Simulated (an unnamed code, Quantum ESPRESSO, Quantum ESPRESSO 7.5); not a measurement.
## From contact to tunnelling: vacuum gaps between two Ag(100) faces

Aim: how the conductance falls as the barrier grows, for vacuum gaps between two Ag(100) faces.

Main program and level: Quantum ESPRESSO 7.5; plane-wave DFT, PBE, PseudoDojo norm-conserving pseudopotentials (cross-check by the unnamed code with PAW datasets).

Most raw output is cut from this account.

### 1. Set-up

The cell holds 16 atoms: 16 Ag. Its edges and angles: a = 2.934 Å, b = 2.934 Å, c = 35.625 Å, α = 90.0°, β = 90.0°, γ = 90.0°. It derives from Ag. Regions: left lead, 8 atoms (8 Ag); right lead, 8 atoms (8 Ag). The structure is stacked along c, and the current runs across the ab planes.

### 2. SCF with pw.x, 4.5 Å

One periodic cell holds a stretch of lead, the junction and more lead; the atoms stay as built.

The input, j0.scf.in:

```
&control
  prefix = 'j0.scf'
  outdir = './out'
  pseudo_dir = './pseudo'
  calculation = 'scf'
  tprnfor = .true.
/
&system
  ibrav = 0
  nat = 16
  ntyp = 1
  ecutwfc = 74
  ecutrho = 296
  occupations = 'smearing'
  smearing = 'mv'
  degauss = 0.01
/
&electrons
  conv_thr = 1e-07
  mixing_beta = 0.25
  electron_maxstep = 120
  mixing_mode = 'local-TF'
/
ATOMIC_SPECIES
  Ag  107.8682  Ag.dojo-sr-pbe-0.4.1-standard.upf
CELL_PARAMETERS angstrom
  2.93449314192417 0.00000000000000 0.00000000000000
  0.00000000000000 2.93449314192417 0.00000000000000
  0.00000000000000 0.00000000000000 35.62500000000000
ATOMIC_POSITIONS crystal
  Ag  0.000000000000 0.000000000000 0.000000000000
  Ag  0.500000000000 0.500000000000 0.058245614035
  Ag  0.000000000000 0.000000000000 0.116491228070
  Ag  0.500000000000 0.500000000000 0.174736842105
  Ag  0.000000000000 0.000000000000 0.232982456140
  Ag  0.500000000000 0.500000000000 0.291228070175
  Ag  0.000000000000 0.000000000000 0.349473684211
  Ag  0.500000000000 0.500000000000 0.407719298246
  Ag  0.000000000000 0.000000000000 0.534035087719
  Ag  0.500000000000 0.500000000000 0.592280701754
  Ag  0.000000000000 0.000000000000 0.650526315789
  Ag  0.500000000000 0.500000000000 0.708771929825
  Ag  0.000000000000 0.000000000000 0.767017543860
  Ag  0.500000000000 0.500000000000 0.825263157895
  Ag  0.000000000000 0.000000000000 0.883508771930
  Ag  0.500000000000 0.500000000000 0.941754385965
K_POINTS automatic
  8 8 1 0 0 0
```

On the command line:

```sh
OMP_NUM_THREADS=1 mpirun -n 8 pw.x -nk 4 -in j0.scf.in > j0.scf.out
```

Read from the output:

* free energy: -67491.3346 eV
* Fermi energy: 14.94 eV

The run needed 11 iterations to bring the estimated error under 1e-07 Ry; the largest force on any atom, held or free, is 0.07 eV/Å.

### 3. Transmission with pwcond.x, 4.5 Å

prefixt takes both regions from one run: the lead from 0 to bdl, the scattering region from bdl to bds (units of alat). ikind = 1 puts the same lead on both sides. The program's T_tot counts both spins in a run without spin; the tables below give T per spin.

The input, j0.cond.in:

```
&inputcond
  outdir = './out'
  prefixt = 'j0.scf'
  tran_file = 'j0.cond.dat'
  bdl = 2.8284271247
  bds = 12.1400863035
  ikind = 1
  ewind = 4.0
  epsproj = 1e-05
  nz1 = 7
  energy0 = 0.4
  denergy = -0.4
/
15
  0.00000000 0.00000000 0.01562500
  0.00000000 0.12500000 0.06250000
  0.00000000 0.25000000 0.06250000
  0.00000000 0.37500000 0.06250000
  0.00000000 0.50000000 0.03125000
  0.12500000 0.12500000 0.06250000
  0.12500000 0.25000000 0.12500000
  0.12500000 0.37500000 0.12500000
  0.12500000 0.50000000 0.06250000
  0.25000000 0.25000000 0.06250000
  0.25000000 0.37500000 0.12500000
  0.25000000 0.50000000 0.06250000
  0.37500000 0.37500000 0.06250000
  0.37500000 0.50000000 0.06250000
  0.50000000 0.50000000 0.01562500
3
```

On the command line:

```sh
OMP_NUM_THREADS=1 mpirun -n 8 pwcond.x -in j0.cond.in > j0.cond.out
```

Numbers from this step:

* lead channels at the Fermi level, one spin: 0.8906
* transmission at the Fermi level, one spin: 0.1452
* conductance: 0.1452 G₀

Per spin; mean over the k mesh across the current. The open channels, zone mean by energy, zero at the Fermi level:

```csv
energy (eV),"open channels, zone mean"
-0.400,0.797
0.000,0.891
0.400,1.02
```

Per spin; mean over the k mesh across the current. Table of transmission, zone mean by energy, zero at the Fermi level:

```csv
energy (eV),"transmission, zone mean"
-0.400,0.115
0.000,0.145
0.400,0.181
```

At 0.000 eV; k in fractions of b1, b2. Transmission by k point:

```csv
k1,k2,weight,t,channels
0,0,0.01562,0.6918,1
0,0.125,0.0625,0.5166,1
0,0.25,0.0625,0.268,1
0,0.375,0.0625,0.1238,1
0,0.5,0.03125,0,0
0.125,0.125,0.0625,0.3919,1
0.125,0.25,0.125,0.2119,1
0.125,0.375,0.125,0.09691,1
0.125,0.5,0.0625,0.007089,2
0.25,0.25,0.0625,0.1212,1
0.25,0.375,0.125,0.04546,1
0.25,0.5,0.0625,0,0
0.375,0.375,0.0625,0.01278,1
0.375,0.5,0.0625,0,0
0.5,0.5,0.01562,0,0
```

### 4. The same in the unnamed code, 4.5 Å

As a check, the same structure is run in the unnamed code.

Level of this step: plane-wave DFT, PBE, unnamed-code PAW (unnamed code).

The input, input.yaml:

```yaml
crystal:
  lattice:
    - [2.9344931419, 0.0, 0.0]
    - [0.0, 2.9344931419, 0.0]
    - [0.0, 0.0, 35.625]
  atoms:
    - { symbol: Ag, position: [0.0, 0.0, 0.0] }
    - { symbol: Ag, position: [0.5, 0.5, 0.058245614] }
    - { symbol: Ag, position: [0.0, 0.0, 0.1164912281] }
    - { symbol: Ag, position: [0.5, 0.5, 0.1747368421] }
    - { symbol: Ag, position: [0.0, 0.0, 0.2329824561] }
    - { symbol: Ag, position: [0.5, 0.5, 0.2912280702] }
    - { symbol: Ag, position: [0.0, 0.0, 0.3494736842] }
    - { symbol: Ag, position: [0.5, 0.5, 0.4077192982] }
    - { symbol: Ag, position: [0.0, 0.0, 0.5340350877] }
    - { symbol: Ag, position: [0.5, 0.5, 0.5922807018] }
    - { symbol: Ag, position: [0.0, 0.0, 0.6505263158] }
    - { symbol: Ag, position: [0.5, 0.5, 0.7087719298] }
    - { symbol: Ag, position: [0.0, 0.0, 0.7670175439] }
    - { symbol: Ag, position: [0.5, 0.5, 0.8252631579] }
    - { symbol: Ag, position: [0.0, 0.0, 0.8835087719] }
    - { symbol: Ag, position: [0.5, 0.5, 0.941754386] }
kpoints:
  mp_grid: { grid: [8, 8, 1] }
hamiltonian:
  xc: pbe
scf:
  occupations: { method: fermi_dirac, width: 0.1 }
  convergence: { dr2_threshold: 1.0e-08 }
output:
  transmission: { leads: [[0, 2]], e_range: [-0.4, 0.4], de: 0.4, kmesh: [8, 8] }
  write_potential: true
  write_density: true
  volumetric_format: npy
```

On the command line:

```sh
dft run input.yaml --threads 8 --pin off --max-ram 16384MiB --backend cpu --events-out ev --progress --plain --runs-dir out
```

It took 9.2 s on 8 threads; peak memory 2.1 GiB; 65 s of CPU time.

Numbers from this step:

| Quantity | Value |
| --- | --- |
| free energy | -121447.9767 eV |
| energy at zero smearing | -121447.9009 eV |
| smearing term TS | 0.1516 eV |
| Fermi energy | 14.91 eV |
| symmetry operations | 16 |
| transmission at the Fermi level, one spin | 0.1474 |
| step of the lead's Hamiltonian over a period | 10.9 meV |

Per spin; mean over the k mesh across the current. The transmission, zone mean by energy, zero at the Fermi level:

```csv
energy (eV),"transmission, zone mean"
-0.400,0.117
0.000,0.147
0.400,0.184
```

Per spin; mean over the k mesh across the current. Table of open channels, zone mean by energy, zero at the Fermi level:

```csv
energy (eV),"open channels, zone mean"
-0.400,0.828
0.000,0.891
0.400,1.02
```

The unnamed code finds T = 0.147 against pwcond's 0.145.

### 5. Self-consistent run, 5.5 Å

Level of this step: plane-wave DFT, PBE, PseudoDojo norm-conserving pseudopotentials (Quantum ESPRESSO 7.5).

The input, j1.scf.in:

```
&control
  prefix = 'j1.scf'
  outdir = './out'
  pseudo_dir = './pseudo'
  calculation = 'scf'
  tprnfor = .true.
/
&system
  ibrav = 0
  nat = 16
  ntyp = 1
  ecutwfc = 74
  ecutrho = 296
  occupations = 'smearing'
  smearing = 'mv'
  degauss = 0.01
/
&electrons
  conv_thr = 1e-07
  mixing_beta = 0.25
  electron_maxstep = 120
  mixing_mode = 'local-TF'
/
ATOMIC_SPECIES
  Ag  107.8682  Ag.dojo-sr-pbe-0.4.1-standard.upf
CELL_PARAMETERS angstrom
  2.93449314192417 0.00000000000000 0.00000000000000
  0.00000000000000 2.93449314192417 0.00000000000000
  0.00000000000000 0.00000000000000 36.62500000000000
ATOMIC_POSITIONS crystal
  Ag  0.000000000000 0.000000000000 0.000000000000
  Ag  0.500000000000 0.500000000000 0.056655290102
  Ag  0.000000000000 0.000000000000 0.113310580205
  Ag  0.500000000000 0.500000000000 0.169965870307
  Ag  0.000000000000 0.000000000000 0.226621160410
  Ag  0.500000000000 0.500000000000 0.283276450512
  Ag  0.000000000000 0.000000000000 0.339931740614
  Ag  0.500000000000 0.500000000000 0.396587030717
  Ag  0.000000000000 0.000000000000 0.546757679181
  Ag  0.500000000000 0.500000000000 0.603412969283
  Ag  0.000000000000 0.000000000000 0.660068259386
  Ag  0.500000000000 0.500000000000 0.716723549488
  Ag  0.000000000000 0.000000000000 0.773378839590
  Ag  0.500000000000 0.500000000000 0.830034129693
  Ag  0.000000000000 0.000000000000 0.886689419795
  Ag  0.500000000000 0.500000000000 0.943344709898
K_POINTS automatic
  8 8 1 0 0 0
```

On the command line:

```sh
OMP_NUM_THREADS=1 mpirun -n 8 pw.x -nk 4 -in j1.scf.in > j1.scf.out
```

This step gave:

| Quantity | Value |
| --- | --- |
| free energy | -67491.2786 eV |
| Fermi energy | 14.43 eV |

### 6. The open system, 5.5 Å

j1.cond.in is the input of step 3 with these lines changed:

```diff
@@ -2,6 +2,6 @@
   outdir = './out'
-  prefixt = 'j0.scf'
-  tran_file = 'j0.cond.dat'
+  prefixt = 'j1.scf'
+  tran_file = 'j1.cond.dat'
   bdl = 2.8284271247
-  bds = 12.1400863035
+  bds = 12.4808606559
   ikind = 1
```

On the command line:

```sh
OMP_NUM_THREADS=1 mpirun -n 8 pwcond.x -in j1.cond.in > j1.cond.out
```

Numbers from this step:

- lead channels at the Fermi level, one spin: 0.8281
- transmission at the Fermi level, one spin: 0.02843
- conductance: 0.02843 G₀

Per spin; mean over the k mesh across the current. Transmission, zone mean against energy, zero at the Fermi level:

```csv
energy (eV),"transmission, zone mean"
-0.400,0.0192
0.000,0.0284
0.400,0.0424
```

T goes from 0.145 to 0.0284, a factor of 5.1.

### 7. The same in the unnamed code, 5.5 Å

Level of this step: plane-wave DFT, PBE, unnamed-code PAW (unnamed code).

The input, input.yaml:

```yaml
crystal:
  lattice:
    - [2.9344931419, 0.0, 0.0]
    - [0.0, 2.9344931419, 0.0]
    - [0.0, 0.0, 36.625]
  atoms:
    - { symbol: Ag, position: [0.0, 0.0, 0.0] }
    - { symbol: Ag, position: [0.5, 0.5, 0.0566552901] }
    - { symbol: Ag, position: [0.0, 0.0, 0.1133105802] }
    - { symbol: Ag, position: [0.5, 0.5, 0.1699658703] }
    - { symbol: Ag, position: [0.0, 0.0, 0.2266211604] }
    - { symbol: Ag, position: [0.5, 0.5, 0.2832764505] }
    - { symbol: Ag, position: [0.0, 0.0, 0.3399317406] }
    - { symbol: Ag, position: [0.5, 0.5, 0.3965870307] }
    - { symbol: Ag, position: [0.0, 0.0, 0.5467576792] }
    - { symbol: Ag, position: [0.5, 0.5, 0.6034129693] }
    - { symbol: Ag, position: [0.0, 0.0, 0.6600682594] }
    - { symbol: Ag, position: [0.5, 0.5, 0.7167235495] }
    - { symbol: Ag, position: [0.0, 0.0, 0.7733788396] }
    - { symbol: Ag, position: [0.5, 0.5, 0.8300341297] }
    - { symbol: Ag, position: [0.0, 0.0, 0.8866894198] }
    - { symbol: Ag, position: [0.5, 0.5, 0.9433447099] }
kpoints:
  mp_grid: { grid: [8, 8, 1] }
hamiltonian:
  xc: pbe
scf:
  occupations: { method: fermi_dirac, width: 0.1 }
  convergence: { dr2_threshold: 1.0e-08 }
output:
  transmission: { leads: [[0, 2]], e_range: [-0.4, 0.4], de: 0.4, kmesh: [8, 8] }
  write_potential: true
  write_density: true
  volumetric_format: npy
  elf: true
```

On the command line:

```sh
dft run input.yaml --threads 8 --pin off --max-ram 16384MiB --backend cpu --events-out ev --progress --plain --runs-dir out
```

Wall time 10 s (8 threads); peak memory 2.3 GiB.

This step gave:

```
free energy                                  : -121447.9254 eV
energy at zero smearing                      : -121447.8465 eV
smearing term TS                             : 0.1577 eV
Fermi energy                                 : 14.40 eV
transmission at the Fermi level, one spin    : 0.02898
lead channels at the Fermi level, one spin   : 0.8906
step of the lead's Hamiltonian over a period : 10.7 meV
```

Per spin; mean over the k mesh across the current. Transmission, zone mean against energy, zero at the Fermi level:

```csv
energy (eV),"transmission, zone mean"
-0.400,0.0197
0.000,0.0290
0.400,0.0431
```

The unnamed code finds T = 0.0290 against pwcond's 0.0284.

### 8. SCF with pw.x, 6.5 Å

Level of this step: plane-wave DFT, PBE, PseudoDojo norm-conserving pseudopotentials (Quantum ESPRESSO 7.5).

The input, j2.scf.in:

```
&control
  prefix = 'j2.scf'
  outdir = './out'
  pseudo_dir = './pseudo'
  calculation = 'scf'
  tprnfor = .true.
/
&system
  ibrav = 0
  nat = 16
  ntyp = 1
  ecutwfc = 74
  ecutrho = 296
  occupations = 'smearing'
  smearing = 'mv'
  degauss = 0.01
/
&electrons
  conv_thr = 1e-07
  mixing_beta = 0.25
  electron_maxstep = 120
  mixing_mode = 'local-TF'
/
ATOMIC_SPECIES
  Ag  107.8682  Ag.dojo-sr-pbe-0.4.1-standard.upf
CELL_PARAMETERS angstrom
  2.93449314192417 0.00000000000000 0.00000000000000
  0.00000000000000 2.93449314192417 0.00000000000000
  0.00000000000000 0.00000000000000 37.62500000000000
ATOMIC_POSITIONS crystal
  Ag  0.000000000000 0.000000000000 0.000000000000
  Ag  0.500000000000 0.500000000000 0.055149501661
  Ag  0.000000000000 0.000000000000 0.110299003322
  Ag  0.500000000000 0.500000000000 0.165448504983
  Ag  0.000000000000 0.000000000000 0.220598006645
  Ag  0.500000000000 0.500000000000 0.275747508306
  Ag  0.000000000000 0.000000000000 0.330897009967
  Ag  0.500000000000 0.500000000000 0.386046511628
  Ag  0.000000000000 0.000000000000 0.558803986711
  Ag  0.500000000000 0.500000000000 0.613953488372
  Ag  0.000000000000 0.000000000000 0.669102990033
  Ag  0.500000000000 0.500000000000 0.724252491694
  Ag  0.000000000000 0.000000000000 0.779401993355
  Ag  0.500000000000 0.500000000000 0.834551495017
  Ag  0.000000000000 0.000000000000 0.889700996678
  Ag  0.500000000000 0.500000000000 0.944850498339
K_POINTS automatic
  8 8 1 0 0 0
```

On the command line:

```sh
OMP_NUM_THREADS=1 mpirun -n 8 pw.x -nk 4 -in j2.scf.in > j2.scf.out
```

This step gave:

| Property | Result |
| --- | --- |
| free energy | -67491.2648 eV |
| Fermi energy | 13.95 eV |

### 9. The open system, 6.5 Å

j2.cond.in is the input of step 6 with these lines changed:

```diff
@@ -2,6 +2,6 @@
   outdir = './out'
-  prefixt = 'j1.scf'
-  tran_file = 'j1.cond.dat'
+  prefixt = 'j2.scf'
+  tran_file = 'j2.cond.dat'
   bdl = 2.8284271247
-  bds = 12.4808606559
+  bds = 12.8216350083
   ikind = 1
```

On the command line:

```sh
OMP_NUM_THREADS=1 mpirun -n 8 pwcond.x -in j2.cond.in > j2.cond.out
```

This step gave:

- lead channels at the Fermi level, one spin: 0.7656
- transmission at the Fermi level, one spin: 0.004550
- conductance: 0.004550 G₀

Per spin; mean over the k mesh across the current. Transmission, zone mean against energy, zero at the Fermi level:

```csv
energy (eV),"transmission, zone mean"
-0.400,0.00269
0.000,0.00455
0.400,0.00790
```

At 0.000 eV; k in fractions of b1, b2. Transmission by k point:

```csv
k1,k2,weight,t,channels
0,0,0.01562,0.04606,1
0,0.125,0.0625,0.02499,1
0,0.25,0.0625,0.006826,1
0,0.375,0.0625,0.001454,1
0,0.5,0.03125,0,0
0.125,0.125,0.0625,0.01462,1
0.125,0.25,0.125,0.004541,1
0.125,0.375,0.125,9.90e-4,1
0.125,0.5,0.0625,0,0
0.25,0.25,0.0625,0.001653,1
0.25,0.375,0.125,3.19e-4,1
0.25,0.5,0.0625,0,0
0.375,0.375,0.0625,5.06e-5,1
0.375,0.5,0.0625,0,0
0.5,0.5,0.01562,0,0
```

T goes from 0.0284 to 0.00455, a factor of 6.2.

### 10. The same in the unnamed code, 6.5 Å

Level of this step: plane-wave DFT, PBE, unnamed-code PAW (unnamed code).

input.yaml, the sections that differ from step 7:

```yaml
crystal:
  lattice:
    - [2.9344931419, 0.0, 0.0]
    - [0.0, 2.9344931419, 0.0]
    - [0.0, 0.0, 37.625]
  atoms:
    - { symbol: Ag, position: [0.0, 0.0, 0.0] }
    - { symbol: Ag, position: [0.5, 0.5, 0.0551495017] }
    - { symbol: Ag, position: [0.0, 0.0, 0.1102990033] }
    - { symbol: Ag, position: [0.5, 0.5, 0.165448505] }
    - { symbol: Ag, position: [0.0, 0.0, 0.2205980066] }
    - { symbol: Ag, position: [0.5, 0.5, 0.2757475083] }
    - { symbol: Ag, position: [0.0, 0.0, 0.33089701] }
    - { symbol: Ag, position: [0.5, 0.5, 0.3860465116] }
    - { symbol: Ag, position: [0.0, 0.0, 0.5588039867] }
    - { symbol: Ag, position: [0.5, 0.5, 0.6139534884] }
    - { symbol: Ag, position: [0.0, 0.0, 0.66910299] }
    - { symbol: Ag, position: [0.5, 0.5, 0.7242524917] }
    - { symbol: Ag, position: [0.0, 0.0, 0.7794019934] }
    - { symbol: Ag, position: [0.5, 0.5, 0.834551495] }
    - { symbol: Ag, position: [0.0, 0.0, 0.8897009967] }
    - { symbol: Ag, position: [0.5, 0.5, 0.9448504983] }
# kpoints, hamiltonian, scf, output: as in step 7
```

On the command line:

```sh
dft run input.yaml --threads 8 --pin off --max-ram 16384MiB --backend cpu --events-out ev --progress --plain --runs-dir out
```

The job ended after 12 s (8 threads; peak memory 2.5 GiB).

This step gave:

```
free energy                                  : -121447.9131 eV
energy at zero smearing                      : -121447.8326 eV
smearing term TS                             : 0.1610 eV
Fermi energy                                 : 13.91 eV
transmission at the Fermi level, one spin    : 0.004641
lead channels at the Fermi level, one spin   : 0.8906
step of the lead's Hamiltonian over a period : 10.5 meV
```

Per spin; mean over the k mesh across the current. Table of transmission, zone mean by energy, zero at the Fermi level:

```csv
energy (eV),"transmission, zone mean"
-0.400,0.00276
0.000,0.00464
0.400,0.00807
```

The unnamed code finds T = 0.00464 against pwcond's 0.00455.

(Part 1 of 2 ends here.)

[Logs are printed without paths, hosts, clocks, repeated set-up lines and the standing remarks that a program may print on its own settings, such as how far it seeks lower states.]

[Hosts, paths, dates, database ids (printed as entryN), source tags and the programs' standing remarks are cut or masked in the printed files.]

[Maps of the electrostatic potential energy from the unnamed code leave out the sawtooth potential of an applied field or a dipole correction, so their vacuum need not be flat; planar profiles and work functions include it.]
